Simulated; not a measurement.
## Liquid hydrogen fluoride at 293 K (112 atoms): a reference run and its variants

Density of this cell: 1.01 g/cm³. The cell holds 112 atoms: 56 F and 56 H. Its edges and angles: a = 12.256 Å, b = 12.256 Å, c = 12.256 Å, α = 90.0°, β = 90.0°, γ = 90.0°. 56 hydrogen fluoride placed at random, at 1.01 g/cm³; overlaps pushed apart, then 10 ps at 393 K with a harmonic two-site HF with charges of 0.5 e and a 12-6 site on F. Snapshot after 20 ps at 293 K and fixed volume. The starting density is a measured one.

Geometry: as built.

Reference run: Kohn-Sham DFT, PBE, PAW (set soft_2), plane waves, cutoff 420 eV, Γ point, fermi-dirac smearing of 0.05 eV.

```
r.m.s. force component                           : 0.7956 eV/Å
pressure                                         : 3.571 GPa
gap (highest filled to lowest empty level) : 7.415 eV
SCF cycles                                       : 8
time                                             : 4.3 s on 8 threads of AMD EPYC 9R45, shared host
```

Variants, in no order:
A. rPW86 exchange with PBE correlation+rVV10
B. cutoff 500 eV
C. own harder PAW set (1050 eV)
D. functional LDA

**Question.** Rank the variants by how far their forces lie from the reference's, least first.

B, C, A, D.

```
                                     variant  Δ force, r.m.s. (meV/Å)  share of r.m.s. force (%)
                            B. cutoff 500 eV                     6.54                      0.822
             C. own harder PAW set (1050 eV)                     29.9                       3.76
A. rPW86 exchange with PBE correlation+rVV10                     48.7                       6.12
                           D. functional LDA                      253                       31.8
```

[Logs are printed without paths, hosts, clocks, repeated set-up lines and the standing remarks that a program may print on its own settings, such as how far it seeks lower states.]

[Hosts, paths, dates, database ids (printed as entryN), source tags and the programs' standing remarks are cut or masked in the printed files.]
